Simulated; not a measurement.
```cif
data_gaash2
_symmetry_space_group_name_H-M 'P 1'
_symmetry_Int_Tables_number 1
_cell_length_a 4.0444
_cell_length_b 4.0444
_cell_length_c 21.8734
_cell_angle_alpha 90.000
_cell_angle_beta 90.000
_cell_angle_gamma 120.000
_cell_volume 309.86
loop_
_atom_site_label
_atom_site_type_symbol
_atom_site_fract_x
_atom_site_fract_y
_atom_site_fract_z
_atom_site_occupancy
H1 H 0.66667 0.33333 0.41146 1
As2 As 0.66667 0.33333 0.48090 1
Ga3 Ga 0.33333 0.66667 0.51723 1
H4 H 0.33333 0.66667 0.58854 1
_calc_subject 'H-GaAs-H chair monolayer in a perpendicular field'
_calc_method 'plane-wave DFT, PBE-D3(BJ), built-in PAW (set soft_1); PAW set soft_1 (and 1 further level or step)'
_calc_program 'unnamed code'
_calc_settings_of_one_run 'cutoff 420 eV, 12×12×1 k-mesh, smearing width 0.02585 eV, 1 layers, stack H-GaAs-H chair monolayer, PAW set soft 1'
_calc_cost '4 runs, 1.7 min in all on 2 threads of Arm Neoverse V1, shared host (the runs of this entry)'
_calc_notes 'The program’s warnings: xc potential rough in thin density. Semilocal functionals give gaps that are too small, and excitons are not included. Spin-orbit coupling is left out.'
_calc_gap_without_field '1.77 eV'
_calc_ionisation_energy_upper_face '5.91 eV'
_calc_electron_affinity_upper_face '4.14 eV'
_calc_step_between_the_vacuum_levels '1.26 eV'
_calc_equivalent_conductor_thickness_atoms_held '3.81 Å'
```

[Logs are printed without paths, hosts, clocks, repeated set-up lines and the standing remarks that a program may print on its own settings, such as how far it seeks lower states.]

[Hosts, paths, dates, database ids (printed as entryN), source tags and the programs' standing remarks are cut or masked in the printed files.]

[Maps of the electrostatic potential energy from the program leave out the sawtooth potential of an applied field or a dipole correction, so their vacuum need not be flat; planar profiles and work functions include it.]
